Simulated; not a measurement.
Records of electronic-structure calculations.

## Is Sn2W in the AlB2 type a stable metal?

It takes space group P6/mmm (No. 191, hexagonal). Conventional cell: a = 4.964 Å, b = 4.964 Å, c = 2.800 Å, α = 90.00°, β = 90.00°, γ = 120.00°. W has 2 W at 2.80 Å nearest. Nearest to Sn lie 5 Sn at 2.80 to 2.87 Å. Farther neighbours are not listed.

```yaml
method: DFT LDA, scalar-relativistic, plane waves, PAW; PAW set soft_1
program: unnamed code
settings_of_one_run: cutoff 420 eV, 6×6×8 k-mesh, Methfessel-Paxton occupations, smearing width 0.2 eV, 3×3×2 q-mesh, PAW set soft 1
cost: 7 runs, 2.9 min in all on 4 threads of AMD EPYC 9B14 (Zen 4), shared host (the runs of this entry)
notes: The structure was built from a prototype and need not be the compound’s stable phase. The program’s warnings: phonon interpolation lacks quadrupole term and vibrations at or below zero. No spin–orbit coupling, which matters for W. The structure is a hand-built model. The structure was built by hand as an ordered model, and its stability against other phases was not tested.
phonon_run_of_the_rows_without_a_label_of_their_own: LDA, q 3×3×2, k 6×6×8
softest_mode_on_the_q_mesh: -94.4 cm⁻¹ at q = (0, 0, 0)
highest_frequency_solved_or_plainly_interpolated: 225 cm⁻¹
```

The lattice is dynamically unstable at this level: a mode at q = (0, 0, 0) is imaginary, 94.4i cm⁻¹, so no harmonic coupling constant or resistivity is defined for this structure. These meshes are coarse, and single modes of a metal can move by tens of cm⁻¹ with the k mesh. Spin–orbit coupling, left out here, matters for W.

[Logs are printed without paths, hosts, clocks, repeated set-up lines and the standing remarks that a program may print on its own settings, such as how far it seeks lower states.]

[Hosts, paths, dates, database ids (printed as entryN), source tags and the programs' standing remarks are cut or masked in the printed files.]
